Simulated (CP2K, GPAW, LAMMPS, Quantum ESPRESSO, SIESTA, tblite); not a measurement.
# CP2K on amorphous 59Ga2O3-41P2O5 (mol %) (128 atoms): settings against a plane-wave reference, part 3 of 3

Aim: run amorphous 59Ga2O3-41P2O5 (mol %) (128 atoms) in CP2K and see how near its forces come to a plane-wave reference.

Program: CP2K 2026.2; the method stands at each step. Banners, paths, timers and routine set-up lines are dropped from the logs unmarked, and long logs keep their key lines alone; longer cuts are marked.

So far. Step 5 (PBE, SZV-MOLOPT-SR, 800/50 Ry, OT DIIS): Against the first run (9.5 %), the force difference from the reference is 291 % (37 SCF steps against 16). Step 6 (PBE, DZVP-MOLOPT-SR, 800/50 Ry, SIGN filter 1e-04, SCF …): Against the first run (9.5 %), the force difference from the reference is 25 % (7 SCF steps against 16).

## 7. GFN1-xTB, OT DIIS

Method: GFN1-xTB tight binding (the program's own implementation), orbital transformation.

input.inp reads:

```
&GLOBAL
  PROJECT cell
  RUN_TYPE ENERGY_FORCE
  PRINT_LEVEL LOW
&END GLOBAL
&FORCE_EVAL
  METHOD QS
  STRESS_TENSOR ANALYTICAL
  &DFT
    &QS
      METHOD XTB
      &XTB
        GFN_TYPE 1
        DO_EWALD T
        CHECK_ATOMIC_CHARGES F
      &END XTB
    &END QS
    &SCF
      SCF_GUESS ATOMIC
      EPS_SCF 1.0E-06
      MAX_SCF 30
      &OT
        MINIMIZER DIIS
        PRECONDITIONER FULL_SINGLE_INVERSE
      &END OT
      &OUTER_SCF
        EPS_SCF 1.0E-06
        MAX_SCF 8
      &END OUTER_SCF
      &PRINT
        &RESTART OFF
        &END RESTART
      &END PRINT
    &END SCF
    &PRINT
      &MULLIKEN ON
      &END MULLIKEN
      &MO_CUBES
        NHOMO 1
        NLUMO 4
        WRITE_CUBE F
      &END MO_CUBES
    &END PRINT
  &END DFT
  &SUBSYS
    &CELL
      A 11.54471 0.00000 0.00000
      B 0.00000 11.54471 0.00000
      C 0.00000 0.00000 11.54471
    &END CELL
    &COORD
[... 128 atom lines left out: the same atoms as in the first run ...]
    &END COORD
  &END SUBSYS
  &PRINT
    &FORCES ON
    &END FORCES
    &STRESS_TENSOR ON
    &END STRESS_TENSOR
  &END PRINT
&END FORCE_EVAL
```

Run with:

```console
$ OMP_NUM_THREADS=1 cp2k.psmp -i input.inp > output.txt
```

Numbers of over 12 decimals in the logs are rounded to 6 here.

Log:

```text
CP2K| version string:                                       CP2K version 2026.2
 CP2K| Input file name                                                 input.inp
 GLOBAL| Basis set file name                                           BASIS_SET
 GLOBAL| Potential file name                                           POTENTIAL
 GLOBAL| Run type                                                   ENERGY_FORCE
 GLOBAL| Total number of message passing processes                             1
 GLOBAL| Number of threads for this process                                    1
[... lines left out ...]
  Total energy:                                              -491.882809
[... lines left out ...]
  Step     Update method    Convergence         Total energy    Change
[... lines left out ...]
  Total energy:                                             -1734.547965
[...]
Step     Update method    Convergence         Total energy    Change
[...]
Total energy:                                             -1644.074328
[...]
Step     Update method    Convergence         Total energy    Change
[...]
Total energy:                                             -1757.439531
[... lines left out ...]
  Step     Update method    Convergence         Total energy    Change
[... lines left out ...]
    29 OT DIIS     0.80E-01      -     0.70851558     -1415.4191596071 -2.10E+02
    30 OT DIIS     0.80E-01      -     0.76504037     -1131.2634567164  2.84E+02
  Leaving inner SCF loop after reaching    30 steps.
  Core Hamiltonian energy:                                   -332.693368
  Repulsive potential energy:                                   1.702601
  Electronic energy:                                          295.699798
  DFTB3 3rd order energy:                                   -1095.477311
  Dispersion energy:                                           -0.495177
  Correction for halogen bonding:                               0.000000
  Total energy:                                             -1131.263457
  outer SCF iter =    9 RMS gradient =   0.77E+00 energy =      -1131.2634567164
  outer SCF loop FAILED to converge after    9 iterations or  270 steps
 *   ___                                                                       *
 *  /   \                                                                      *
 * [ABORT]                                                                     *
 *  \___/     SCF run NOT converged. To continue the calculation regardless,   *
 *    |             please set the keyword IGNORE_CONVERGENCE_FAILURE.         *
 *  O/|                                                                        *
 * /| |                                                                        *
```

The run stopped without converging, so its numbers are no property of the system.

## 8. The ladder

Differences are against the plane-wave reference, forces as r.m.s. over components; share is that over the reference's r.m.s. force, slope the least-squares factor from reference forces to these. Total energies of different programs have different zeros and aren't compared.

```
                                                                       run  Δ force, r.m.s. (meV/Å)  share (%)  slope  Δ pressure (GPa)  Δ gap (eV)  cores  CPU time  memory (GiB)
                                                                 reference                        -          -      -                 -           -      1    62 min           7.3
                      CP2K PBE, DZVP-MOLOPT-SR, 800/50 Ry, diagonalisation                     99.5       9.55  0.974             0.997     -0.0893      4         -             -
         CP2K PBE, DZVP-MOLOPT-SR, 800/50 Ry, SIGN filter 1e-05, SCF 1e-06                      291       27.9  0.987              1.65           -      4         -             -
         CP2K PBE, DZVP-MOLOPT-SR, 800/50 Ry, SIGN filter 1e-06, SCF 1e-06                      297       28.5  0.953             0.581           -      4         -             -
                      CP2K PBE, SZV-MOLOPT-SR, 800/50 Ry, OT DIIS (coarse)                     3034        291  3.068              31.9      -0.618      2         -             -
CP2K PBE, DZVP-MOLOPT-SR, 800/50 Ry, SIGN filter 1e-04, SCF 1e-05 (coarse)                      265       25.4  0.961             0.287           -      4         -             -
```

Rows marked coarse were listed beforehand as settings not expected to be converged; some can still land near the reference.

CPU time is summed over cores on a shared host, where runs went side by side, so it is rough. Memory under MPI is the largest rank's times the ranks.

Mean charges by element (e), by run and scheme:

```
                                                              run     scheme     Ga      P      O
             CP2K PBE, DZVP-MOLOPT-SR, 800/50 Ry, diagonalisation   Mulliken  +0.84  +0.82  -0.44
             CP2K PBE, DZVP-MOLOPT-SR, 800/50 Ry, diagonalisation  Hirshfeld  +0.58  +0.47  -0.28
CP2K PBE, DZVP-MOLOPT-SR, 800/50 Ry, SIGN filter 1e-05, SCF 1e-06   Mulliken  +0.82  +0.82  -0.43
CP2K PBE, DZVP-MOLOPT-SR, 800/50 Ry, SIGN filter 1e-06, SCF 1e-06   Mulliken  +0.86  +0.82  -0.44
```

Within one program, basis, potentials and functional, energies share a zero. Each run against its twin at the usual cutoff or grid and solver:

```
                                                              run                                        twin  Δ energy (meV/atom)  Δ force, r.m.s. (meV/Å)
CP2K PBE, DZVP-MOLOPT-SR, 800/50 Ry, SIGN filter 1e-05, SCF 1e-06  DZVP-MOLOPT-SR, 800/50 Ry, diagonalisation                 18.1                      271
CP2K PBE, DZVP-MOLOPT-SR, 800/50 Ry, SIGN filter 1e-06, SCF 1e-06  DZVP-MOLOPT-SR, 800/50 Ry, diagonalisation                 21.3                      281
CP2K PBE, DZVP-MOLOPT-SR, 800/50 Ry, SIGN filter 1e-04, SCF 1e-05  DZVP-MOLOPT-SR, 800/50 Ry, diagonalisation                 24.2                      248
```

## 9. Summary of results

| Item | Value |
| --- | --- |
| nearest in forces | CP2K PBE, DZVP-MOLOPT-SR, 800/50 Ry, diagonalisation, 9.5 % |

In words: The PBE runs in local orbitals, coarse settings apart, differ by 9.5 % (CP2K PBE, DZVP-MOLOPT-SR, 800/50 Ry, diagonalisation) to 28 % (CP2K PBE, DZVP-MOLOPT-SR, 800/50 Ry, SIGN filter 1e-06, SCF 1e-06); basis, grid and potentials can all enter. Runs with settings chosen to be coarse differ by 25 % (CP2K PBE, DZVP-MOLOPT-SR, 800/50 Ry, SIGN filter 1e-04, SCF 1e-05) to 291 % (CP2K PBE, SZV-MOLOPT-SR, 800/50 Ry, OT DIIS), their programs' other errors included. At the same functional, gaps differ from the reference's 1.54 eV by between -0.62 and -0.09 eV. In pressure, CP2K PBE, SZV-MOLOPT-SR, 800/50 Ry, OT DIIS misses by +31.9 GPa, at the same functional. Charges hang on scheme and program or settings: among these rows the mean for P runs from +0.47 to +0.82 e. With SIGN, tightening the sparsity filter from 1e-04 to 1e-06, and the SCF threshold with it, takes the force difference from the cubic solver from 248 to 281 meV/Å. The reference's pressure holds the uncorrected Pulay stress of its 70 Ry basis, so small pressure differences, and their order, may be the reference's own error. In our tests on small cells the SSSP efficiency potentials stood apart from two norm-conserving sets, for C–F bonds most and for P–O bonds less, so differences between them and other runs here needn't be the other run's error. The quench rate of 100 K/ps is many orders above laboratory rates, so the cell is likely richer in defects and strain than a real sample. The network of bonds at the start is that of the classical potential that made the cell, and needn't be the one that DFT or experiment would give. The electronic-structure runs sample only Γ, in a cell whose shortest periodic width is 12 Å.

[Also dropped from logs without a mark: logging warnings of Python, and SIESTA's first energy breakdown and zero terms.]

[Logs are printed without paths, hosts, clocks, repeated set-up lines and the standing remarks that a program may print on its own settings, such as how far it seeks lower states.]

[Hosts, paths, dates, database ids (printed as entryN), source tags and the programs' standing remarks are cut or masked in the printed files.]

[This study's Quantum ESPRESSO runs used version 7.5.]
